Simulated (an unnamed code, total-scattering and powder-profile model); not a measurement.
# Reading a pair distribution function

The sample is crystalline K3F. G(r) = 4πr[ρ(r) − ρ₀] is calculated in real space: each pair gives a Gaussian of variance (Ui + Uj)(1 − δ₂/r² + Qbroad²r²) and weight bi bj/⟨b⟩², damped by exp(−(Qdamp r)²/2) and cut at Qmax. Settings: neutron weights, Uiso K 0.0058, F 0.0065 Å², Qmax 25 Å⁻¹, Qdamp 0.02 Å⁻¹, Qbroad 0 Å⁻¹, δ₂ 0 Å², r up to 15.0 Å.

```text
 0.90  -0.23   1.00  -0.26   1.10  -0.28   1.20  -0.30
 1.30  -0.33   1.40  -0.35   1.50  -0.38   1.60  -0.40
 1.70  -0.43   1.80  -0.46   1.90  -0.47   2.00  -0.52
 2.10  -0.53   2.20  -0.56   2.30  -0.59   2.40  -0.54
 2.50  -0.15   2.60   1.61   2.70   3.78   2.80   3.27
 2.90   0.83   3.00  -0.50   3.10  -0.74   3.20  -0.81
 3.30  -0.62   3.40  -0.02   3.50   0.89   3.60   1.55
 3.70   1.29   3.80   0.20   3.90  -0.73   4.00  -0.97
 4.10  -1.03   4.20  -1.07   4.30  -1.07   4.40  -1.12
 4.50  -1.08   4.60  -0.79   4.70   0.07   4.80   0.63
 4.90   0.26   5.00   0.28   5.10   0.42   5.20  -0.40
 5.30  -1.12   5.40  -1.29   5.50  -1.03   5.60   0.07
 5.70   1.52   5.80   2.58   5.90   2.52   6.00   0.96
 6.10  -0.79   6.20  -1.46   6.30  -1.56   6.40  -1.57
 6.50  -1.23   6.60   0.09   6.70   2.39   6.80   3.12
 6.90   1.33   7.00  -0.07   7.10  -0.44   7.20  -0.84
 7.30  -0.80   7.40  -0.88   7.50  -1.28   7.60  -1.24
 7.70  -0.67   7.80   0.68   7.90   1.34   8.00   0.27
 8.10  -0.63   8.20  -0.96   8.30  -1.00   8.40   0.08
 8.50   0.72   8.60  -0.41   8.70  -1.71   8.80  -2.09
 8.90  -1.98   9.00  -1.62   9.10  -0.74   9.20   1.13
 9.30   3.16   9.40   3.33   9.50   2.00   9.60   1.09
 9.70   0.25   9.80  -0.80   9.90  -1.40  10.00  -1.79
10.10  -1.84  10.20  -1.63  10.30  -1.69  10.40  -1.34
10.50  -0.28  10.60   0.29  10.70  -0.12  10.80  -0.06
10.90   0.86  11.00   1.34  11.10   1.64  11.20   1.58
11.30   0.57  11.40   0.53  11.50   1.33  11.60   1.28
11.70   1.45  11.80   1.49
```
(pairs of r in Å and G in Å⁻²)

**Question.** Assign the peaks at low r and give the coordination.

| maximum (Å) | G (Å⁻²) | heaviest pairs near it |
| --- | --- | --- |
| 2.73 | 4.0 | K–F 2.735 Å, 2 per K on average |
| 3.63 | 1.6 | K–K 3.507 to 3.677 Å, 4 per K on average; F–F 3.677 Å, 2 per F on average |

Weights bi bj/⟨b⟩² an atom pair: K–K 0.78, K–F 1.20, F–F 1.84.

Below the shortest distance G follows −4πρ₀r with ρ₀ = 0.0201 Å⁻³, a slope of -0.253 Å⁻³. The cut at Qmax adds ripples of period 2π/Qmax = 0.25 Å.

The structure:

Space group P6_3/mmc (no. 194), a = 11.1699 Å, c = 3.6773 Å.

| site | atom | x | y | z |
| --- | --- | --- | --- | --- |
| 6h | K | 0.2287 | 0.4574 | 1/4 |
| 2d | F | 1/3 | 2/3 | 3/4 |

The structure is made up (other elements in a known structure type) and was relaxed with DFT (r2SCAN) in that symmetry; it need not be stable.

Run time: 2.5 min on 4 threads of Intel Xeon Platinum 8581C at 2.10GHz (Emerald Rapids), shared host (unnamed code, cell relaxation, r2SCAN, K3F, 8 atoms, k-mesh 4×4×4, cutoff 500 eV).

[Logs are printed without paths, hosts, clocks, repeated set-up lines and the standing remarks that a program may print on its own settings, such as how far it seeks lower states.]

[A formula made up here can match a known compound.]
